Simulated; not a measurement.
**CH2 on Rh(111), ontop start, 2x2 cell: work function, bands and core levels**

Wanted: core-level shifts and unfolded surface bands for CH2 on Rh(111), ontop start, 2x2 cell.

Main program and level: unnamed code; DFT, PBE, plane-wave PAW, scalar-relativistic; PAW set soft_1.

This is a report of a sequence of runs, with most program output left out.

### 1. The starting structure

The cell holds 4 atoms: 4 Rh. Cell: a = 2.708 Å, b = 2.708 Å, c = 21.634 Å, α = 90.0°, β = 90.0°, γ = 60.0°. It derives from Rh. Vacuum lies along c.

### 2. The clean face

The clean face is the reference for what the added atoms change.

The input, input.yaml:

```yaml
crystal:
  lattice:
    - [2.7082189719, 0.0, 0.0]
    - [1.354109486, 2.3453864287, 0.0]
    - [0.0, 0.0, 21.633754593]
  atoms:
    - { symbol: Rh, position: [0.0, 0.0, 0.65331954] }
    - { symbol: Rh, position: [0.666666667, 0.666666667, 0.551106513] }
    - { symbol: Rh, position: [0.333333333, 0.333333333, 0.448893487] }
    - { symbol: Rh, position: [0.0, 0.0, 0.34668046] }
kpoints:
  mp_grid: { grid: [18, 18, 1] }
scf:
  occupations: { method: fermi_dirac, width: 0.05 }
  n_extra_bands: 12
hamiltonian:
  xc: pbe
  pseudopotentials: { kind: paw, paw: { folder: soft_1 } }
output:
  forces: true
  write_potential: true
  volumetric_format: []
  dos:
    projected: true
    de: 0.05
    e_range: [-30, 12]
    method: { smearing: { sigma: 0.1, scheme: gaussian } }
efield:
  axis: 3
  dipole_correction: true
relax:
  f_tol: 0.03
  max_steps: 50
  constraints: [{ sites: [2, 3] }]
```

Launch:

```sh
> dft run input.yaml --threads 8 --pin off --max-ram 40960MiB --backend cuda --events-out ev --progress --plain --runs-dir out
```

Run time: 3.1 s. Hardware: 1 × NVIDIA GB200 with 8 threads of Arm Neoverse V2, shared host; peak memory 1.3 GiB.

Relaxation path:

| step | energy less that of the first step (eV) | largest force component (eV/Å) |
| --- | --- | --- |
| 1 | 0.0000 | 0.2529 |
| 2 | -0.0059 | 0.2348 |
| 3 | -0.0119 | 0.0119 |
| 4 | -0.0119 | 0.0117 |

Forces are held to the 6 operations that the run works with; a distortion that breaks them can't arise in this run.

The atoms that moved most (Å):

| atom | dx | dy | dz | length |
| --- | --- | --- | --- | --- |
| Rh1 | 0.000 | 0.000 | -0.077 | 0.077 |
| Rh2 | 0.000 | 0.000 | -0.047 | 0.047 |

Final coordinates:

```cif
data_structure
_symmetry_space_group_name_H-M 'P 1'
_symmetry_Int_Tables_number 1
_cell_length_a 2.7082
_cell_length_b 2.7082
_cell_length_c 21.6338
_cell_angle_alpha 90.000
_cell_angle_beta 90.000
_cell_angle_gamma 60.000
_cell_volume 137.41
loop_
_atom_site_label
_atom_site_type_symbol
_atom_site_fract_x
_atom_site_fract_y
_atom_site_fract_z
_atom_site_occupancy
Rh1 Rh 0.00000 0.00000 0.64974 1
Rh2 Rh 0.66667 0.66667 0.54893 1
Rh3 Rh 0.33333 0.33333 0.44889 1
Rh4 Rh 0.00000 0.00000 0.34668 1
```

This step gave:

```yaml
free_energy: -25610.1353 eV
energy_at_zero_smearing: -25610.1079 eV
smearing_term_ts: 0.05497 eV
fermi_energy: 5.899 eV
symmetry_operations: 6
zero_of_energy: Fermi level
share_of_occupied_states_in_no_projected_shell: 0.0113 of the occupied states in the window
dos_at_the_fermi_level: 6.622 states/eV/cell
work_function_upper_face: 5.143 eV
work_function_lower_face: 5.157 eV
```

The planar mean, electrostatic potential oscillates, so the rows of the table below give means over windows of 1 Å about each position, cut where the curve ends. Its maxima inside the range that stand out by 2 % of the span (Å: eV): 8.7: -0.484, 10.8: -1.07, 13.0: -0.673. Its minima: 7.5: -23.7, 9.7: -23.9, 11.8: -23.9, 14.0: -23.5.

From the Fermi level. The planar mean, electrostatic potential by z; means over each step:

z (Å), planar mean, electrostatic potential (eV) and a bar from the least value:
```
        0        5.2 ##############################
        1        5.2 ##############################
        2        5.2 ##############################
        3        5.2 ##############################
        4        5.1 ##############################
        5        5.0 ##############################
        6        3.6 ############################
        7      -12.8 ########
        8      -13.1 ########
        9       -8.7 #############
       10      -17.8 ##
       11       -6.3 ################
       12      -19.8 
       13       -4.5 ##################
       14      -19.8 
       15       -2.6 #####################
       16        4.7 #############################
       17        5.1 ##############################
       18        5.1 ##############################
       19        5.1 ##############################
       20        5.1 ##############################
       21        5.1 ##############################
```

The spectra weight each projected shell by its atomic cross section (Dirac–Hartree–Slater) and angular factor, for linear light with the analyser at 0° from the polarisation. Broadening, on top of any smearing of the DOS itself: a Gaussian of 0.1 eV and a Lorentzian of 0.05 eV plus 0.03 times the binding energy (full widths), Fermi edge at 300 K. Each atom is damped by exp[−depth/(λ cos θ)], θ = 60° from the normal, λ from the universal curve. Curves are cut 10 eV under the photon energy, above any shell that the free atom's threshold puts out of reach, or at the lower edge of the window: 9.1 eV at 21.2 eV, 9.1 eV at 150 eV, 9.1 eV at 1486.7 eV and 9.1 eV at 5414.7 eV. Dipole terms alone, which is rough above 3 keV; no background, satellites or final-state effects.

Share of each shell in the spectrum's area (%), by photon energy:

| shell | 21.2 eV | 150 eV | 1486.7 eV | 5414.7 eV |
| --- | --- | --- | --- | --- |
| Rh 5s | 0.1 | 6.0 | 2.0 | 12.1 |
| Rh 4d | 99.7 | 93.9 | 97.9 | 87.6 |

At the Fermi level the DOS is 6.62 states/eV a cell, and on the broadened curves Rh 4d holds 93 % of the total there.

### 3. Relaxing the atoms

System of this step: H2Rh16C. The cell holds 19 atoms: 2 H, 1 C and 16 Rh. Its edges and angles: a = 5.416 Å, b = 5.416 Å, c = 24.204 Å, α = 90.0°, β = 90.0°, γ = 60.0°. It derives from Rh. How the cell was made: adsorbate; added: CH2; site: ontop; coverage 0.25 monolayer; cell: 2x2; on one face. Regions: ad, 3 atoms (2 H and 1 C); L1, 4 atoms (4 Rh); L2, 4 atoms (4 Rh); L3, 4 atoms (4 Rh); rest, 4 atoms (4 Rh). Vacuum lies along c.

The cut or typed positions aren't at rest, and spectra shift with geometry, so the relaxation comes first. 8 atoms are held to stand for the bulk. A dipole correction cancels the field between unlike faces.

The input, input.yaml:

```yaml
crystal:
  lattice:
    - [5.4164379439, 0.0, 0.0]
    - [2.7082189719, 4.6907728574, 0.0]
    - [0.0, 0.0, 24.203754593]
  atoms:
    - { symbol: H, position: [0.16727287, 0.0, 0.69013072] }
    - { symbol: H, position: [0.835700224, 0.0, 0.69013072] }
    - { symbol: C, position: [0.002596307, 0.0, 0.66451486] }
    - { symbol: Rh, position: [0.0, 0.0, 0.583948847] }
    - { symbol: Rh, position: [0.5, 0.0, 0.583948847] }
    - { symbol: Rh, position: [0.0, 0.5, 0.583948847] }
    - { symbol: Rh, position: [0.5, 0.5, 0.583948847] }
    - { symbol: Rh, position: [0.833333333, 0.333333333, 0.492588991] }
    - { symbol: Rh, position: [0.333333333, 0.333333333, 0.492588991] }
    - { symbol: Rh, position: [0.833333333, 0.833333333, 0.492588991] }
    - { symbol: Rh, position: [0.333333333, 0.833333333, 0.492588991] }
    - { symbol: Rh, position: [0.166666667, 0.166666667, 0.401229135] }
    - { symbol: Rh, position: [0.666666667, 0.166666667, 0.401229135] }
    - { symbol: Rh, position: [0.166666667, 0.666666667, 0.401229135] }
    - { symbol: Rh, position: [0.666666667, 0.666666667, 0.401229135] }
    - { symbol: Rh, position: [0.0, 0.0, 0.30986928] }
    - { symbol: Rh, position: [0.5, 0.0, 0.30986928] }
    - { symbol: Rh, position: [0.0, 0.5, 0.30986928] }
    - { symbol: Rh, position: [0.5, 0.5, 0.30986928] }
kpoints:
  mp_grid: { grid: [6, 6, 1] }
scf:
  occupations: { method: fermi_dirac, width: 0.05 }
  n_extra_bands: 15
hamiltonian:
  xc: pbe
  pseudopotentials: { kind: paw, paw: { folder: soft_1 } }
output:
  forces: true
  write_potential: true
  volumetric_format: []
efield:
  axis: 3
  dipole_correction: true
relax:
  f_tol: 0.03
  max_steps: 45
  constraints: [{ sites: [11, 12, 13, 14, 15, 16, 17, 18] }]
```

The job ended after 25 s (1 × NVIDIA GB200 with 8 threads; peak memory 1.4 GiB; 99 s of CPU time).

The steps of the relaxation (22 of 27):

| step | energy less that of the first step (eV) | largest force component (eV/Å) |
| --- | --- | --- |
| 1 | 0.0000 | 1.8592 |
| 2 | -0.1293 | 1.0074 |
| 3 | -0.0294 | 1.5297 |
| 5 | -0.1773 | 0.2210 |
| 6 | -0.1793 | 0.0662 |
| 7 | -0.1797 | 0.0790 |
| 8 | -0.1787 | 0.1644 |
| 10 | -0.1808 | 0.0391 |
| 11 | -0.1840 | 0.1710 |
| 12 | -0.1901 | 0.2367 |
| 13 | -0.2033 | 0.3193 |
| 15 | -0.2876 | 0.4764 |
| 16 | -0.3816 | 0.5457 |
| 17 | -0.5155 | 0.6053 |
| 18 | -0.6721 | 0.5751 |
| 20 | -0.8272 | 1.2557 |
| 21 | -0.8956 | 0.1956 |
| 22 | -0.9108 | 0.3806 |
| 23 | -0.9445 | 0.5804 |
| 25 | -0.9788 | 0.1743 |
| 26 | -0.9814 | 0.0071 |
| 27 | -0.9814 | 0.0075 |

Relaxation steps 3, 8 were tried and not accepted.

The atoms that moved most (Å):

| atom | dx | dy | dz | length |
| --- | --- | --- | --- | --- |
| H1 | 0.010 | -2.089 | -0.837 | 2.251 |
| C3 | -0.069 | -1.531 | -0.578 | 1.638 |
| H2 | 0.368 | -1.260 | -0.238 | 1.334 |
| Rh7 | 0.091 | -0.052 | -0.032 | 0.110 |
| Rh5 | 0.038 | -0.022 | -0.076 | 0.088 |
| Rh6 | 0.060 | -0.035 | 0.014 | 0.071 |
| Rh4 | 0.060 | -0.034 | 0.013 | 0.070 |
| Rh9 | 0.000 | -0.010 | -0.042 | 0.043 |

Numbers from this step:

```
free energy               : -102723.4621 eV
energy at zero smearing   : -102723.3492 eV
smearing term TS          : 0.2258 eV
Fermi energy              : 5.229 eV
symmetry operations       : 1
work function, upper face : 4.272 eV
work function, lower face : 5.155 eV
```

The relaxation ends 52 meV an atom lower, with a largest force component of 0.0075 eV/Å on the free atoms. Between step 2 and this run (19 atoms) the value for the work function, upper face moves from 5.14 eV to 4.27 eV (-17 %).

### 4. Layer-resolved bands, DOS and potential

The main run: bands along the zone's path, each state's share in the top and middle regions, the DOS and the planar potential. The cell holds 4 small cells, so the bands are unfolded.

The input, input.yaml:

```yaml
crystal:
  lattice:
    - [5.4164379439, 0.0, 0.0]
    - [2.7082189719, 4.6907728574, 0.0]
    - [0.0, 0.0, 24.203754593]
  atoms:
    - { symbol: H, position: [0.3917964973, -0.4453201167, 0.6555339518] }
    - { symbol: H, position: [1.0380353012, -0.2686762802, 0.6803003443] }
    - { symbol: C, position: [0.1530198245, -0.3263110816, 0.6406268792] }
    - { symbol: Rh, position: [0.0146638365, -0.0072822565, 0.5844927076] }
    - { symbol: Rh, position: [0.5094544561, -0.004719585, 0.5808055303] }
    - { symbol: Rh, position: [0.0147958173, 0.4926249174, 0.584542734] }
    - { symbol: Rh, position: [0.5223603274, 0.4888837026, 0.582612648] }
    - { symbol: Rh, position: [0.8286761837, 0.3355605217, 0.4912013902] }
    - { symbol: Rh, position: [0.3345039615, 0.331126864, 0.4908632269] }
    - { symbol: Rh, position: [0.8359816271, 0.8318905164, 0.4911536044] }
    - { symbol: Rh, position: [0.3345188538, 0.8341205, 0.4908540457] }
    - { symbol: Rh, position: [0.166666667, 0.166666667, 0.401229135] }
    - { symbol: Rh, position: [0.666666667, 0.166666667, 0.401229135] }
    - { symbol: Rh, position: [0.166666667, 0.666666667, 0.401229135] }
    - { symbol: Rh, position: [0.666666667, 0.666666667, 0.401229135] }
    - { symbol: Rh, position: [0.0, 0.0, 0.30986928] }
    - { symbol: Rh, position: [0.5, 0.0, 0.30986928] }
    - { symbol: Rh, position: [0.0, 0.5, 0.30986928] }
    - { symbol: Rh, position: [0.5, 0.5, 0.30986928] }
kpoints:
  mp_grid: { grid: [12, 12, 1] }
scf:
  occupations: { method: fermi_dirac, width: 0.05 }
  n_extra_bands: 17
hamiltonian:
  xc: pbe
  pseudopotentials: { kind: paw, paw: { folder: soft_1 } }
output:
  forces: true
  write_potential: true
  volumetric_format: []
  dos:
    projected:
      site_lists:
        adsorbate: [0, 1, 2]
        layer_1: [3, 4, 5, 6]
        layer_2: [7, 8, 9, 10]
        layer_3: [11, 12, 13, 14]
        other_layers: [15, 16, 17, 18]
    de: 0.05
    e_range: [-30, 12]
    method: { smearing: { sigma: 0.15, scheme: gaussian } }
  eigenstates:
    kpoints:
      - [0.33333333, -0.33333333, 0.0]
      - [0.25, -0.375, 0.0]
      - [0.16666667, -0.41666667, 0.0]
      - [0.08333333, -0.45833333, 0.0]
      - [0.0, 0.5, 0.0]
      - [-0.08333333, 0.45833333, 0.0]
      # [... 29 more points ...]
      - [0.25, 0.5, 0.0]
      - [0.29166667, -0.41666667, 0.0]
    e_range: [-8.0, 4.0]
    unfold:
      supercell_matrix: [[2, 0, 0], [0, 2, 0], [0, 0, 1]]
      layers:
        axis: 3
        edges: [0.144606, 0.423635, 0.423735, 0.574489, 0.574589, 0.845562]
efield:
  axis: 3
  dipole_correction: true
```

The job ended after 11 s (1 × NVIDIA GB200 with 8 threads; peak memory 4.7 GiB).

This step gave:

```yaml
free_energy: -102723.4709 eV
energy_at_zero_smearing: -102723.3540 eV
smearing_term_ts: 0.2337 eV
fermi_energy: 5.227 eV
share_of_occupied_states_in_no_projected_shell: 0.0111 of the occupied states in the window
dos_at_the_fermi_level: 27.99 states/eV/cell
work_function_upper_face: 4.264 eV
work_function_lower_face: 5.156 eV
```

A(k,E), total over k along the path and E. Zero: Fermi level.

Ten even steps from '_' (0.1 eV⁻¹) to '@' (10.2 eV⁻¹), each cell a mean:
```
__________..______________..______________....::____________
____..::..::..__..____........____....__..========::..______
::--::::::----....::::::==--::::::::::::++++++========----::
--::::....::==--::..::--------::::..::==**==----------------
............--==------==::----::::::==++----::..::--::::....
::::--------::----::====++====------====::..__....::::::::::
==--::::::::::--======--::::--======----............::::::==
....::::::::::==++==....::....::++====--::::----::....--::..
----====------------====--========++--::::::......::::..----
------::----::--==##%%##****##%%**++==----::......::--------
==--------==++====--++%%@@@@**==--::----::::::::::::::--====
::::::::----------====::::::--==--::::::::::::::::......::::
==--====----::----::__________..::::::::..____....::::----==
======----====--..______________..--::::::........::--======
++==------------::..____________..::::::::::....::::::--==++
....::------....::::..______..::::::::::::::::::::::----::..
____________....__..::::::::::::..__..----==----====::______
________________..__..........____..______..::::::..________
________________....____..______..__________________________
__________________....______....____________________________
____________________..........______________________________
________________________..__________________________________
```
Columns: k along the path (Å⁻¹) from 0 to 3.66; rows upwards: E (eV) from -7.7 to 1.40.

A(k,E), top over k along the path and E. Zero: Fermi level.

Ten even steps from '_' (0.03 eV⁻¹) to '@' (1.70 eV⁻¹), each cell a mean:
```
________........____..__....______________..::::..__________
__....::::::..__..__..........____....__..==####++::..______
........::::::....::..::----............++**----====--::....
::::::....--==::....::--==------::::::++##------------------
::::........==++----====------::::--++**==----::--==::::::::
::::--------::==--::----======----==++==--........::----::::
----::::::::::--++++--::::::--====++==--::..........--::::--
::::::::::::--==++++::::::::::==**====--::::----::....==--::
----====----------==**++====++**==++==::::::......::..::==--
++++++++++==::--==++%%@@@@@@@@##++++--::::..........------++
**++==--==++****++==--==++====------::::::........::::--++**
::::::::--==++--::----::::::----::::::::--------::....::::::
::::--------::----::............::::::::........::::::--::::
::::::::::::::::..______________..--::::::........::----::::
................::..__________........::::::::::::--::......
____........____....::..__..::::..........::::::::......____
____________________..::::::....________............________
..............________________________________________......
____________..::::....________....::::....________..::..____
....................::::::::::::........::--------::........
....................................::::::::::::::..::......
____________________________________________________________
```
Columns: k along the path (Å⁻¹) from 0 to 3.66; rows upwards: E (eV) from -7.7 to 1.40.

A(k,E), middle over k along the path and E. Zero: Fermi level.

Ten even steps from '0' (0.02 eV⁻¹) to '9' (4.64 eV⁻¹), each cell a mean:
```
000000000000000000000110000000
001111000000100000001233211000
222122211111221121113443333222
221111321112222111124322232222
111001222222222112242211112111
112222222223543222331100011221
432111222332223322321111111124
111211234211111133221222211111
011222223222122233211211121110
111111123664345654333211113211
322223322248996322232222222233
111222222442223432211222210111
334432233200000122211000112233
443334431000000012211111112344
643333332100000011211111111356
123443212110001112222111124321
000000110111111110234444442000
000000011011111101100122210000
000000001100110010000000000000
000000000110000100000000000000
000000000011111000000000000000
000000000000110000000000000000
```
Columns: k along the path (Å⁻¹) from 0 to 3.66; rows upwards: E (eV) from -7.7 to 1.40.

A(k,E), bottom over k along the path and E. Zero: Fermi level.

Values in eV⁻¹, 12 rows by 16 columns, each cell a mean:
```
0.13 0.39 0.55 0.57 0.37 0.39 0.67 0.57 0.28 0.38 0.35 1.42 1.59 0.74 0.22 0.12
1.67 1.30 1.34 1.62 1.04 1.24 1.93 1.49 1.27 1.05 2.01 2.59 2.23 2.29 1.85 1.72
0.79 0.94 1.11 1.66 1.67 1.72 1.91 2.03 1.34 1.77 2.36 1.42 0.96 1.48 1.25 0.84
1.55 1.42 1.16 1.35 2.06 1.77 1.31 1.41 2.07 2.10 1.65 0.81 0.83 0.85 1.48 1.46
1.92 2.03 1.81 1.59 2.01 2.05 2.06 2.09 2.30 2.40 1.23 1.03 0.94 1.08 1.18 1.86
1.65 1.37 1.65 1.98 2.28 3.12 3.70 3.48 2.64 1.71 1.60 1.17 0.94 1.14 1.63 1.69
1.45 1.60 1.62 1.54 1.55 1.19 0.57 0.80 1.37 1.22 0.80 0.68 0.82 0.75 1.08 1.44
1.89 1.70 1.70 1.84 0.98 0.19 0.11 0.12 0.40 1.18 1.17 0.90 0.79 1.19 1.67 1.91
0.66 0.91 1.01 0.84 1.00 1.01 0.46 0.68 1.15 1.06 1.35 1.39 1.33 1.38 1.23 0.65
0.06 0.07 0.08 0.19 0.41 0.65 1.15 0.96 0.46 0.50 0.56 1.03 1.24 0.79 0.14 0.06
0.03 0.03 0.03 0.04 0.19 0.40 0.29 0.31 0.40 0.08 0.05 0.07 0.08 0.06 0.03 0.03
0.02 0.02 0.02 0.02 0.03 0.19 0.40 0.34 0.08 0.02 0.02 0.03 0.03 0.02 0.02 0.02
```
Columns: k along the path (Å⁻¹) from 0 to 3.66; rows upwards: E (eV) from -7.7 to 1.40.

(Part 1 of 3 ends here.)

[Logs are printed without paths, hosts, clocks, repeated set-up lines and the standing remarks that a program may print on its own settings, such as how far it seeks lower states.]

[Hosts, paths, dates, database ids (printed as entryN), source tags and the programs' standing remarks are cut or masked in the printed files.]

[Maps of the electrostatic potential energy from the program leave out the sawtooth potential of an applied field or a dipole correction, so their vacuum need not be flat; work functions include it.]
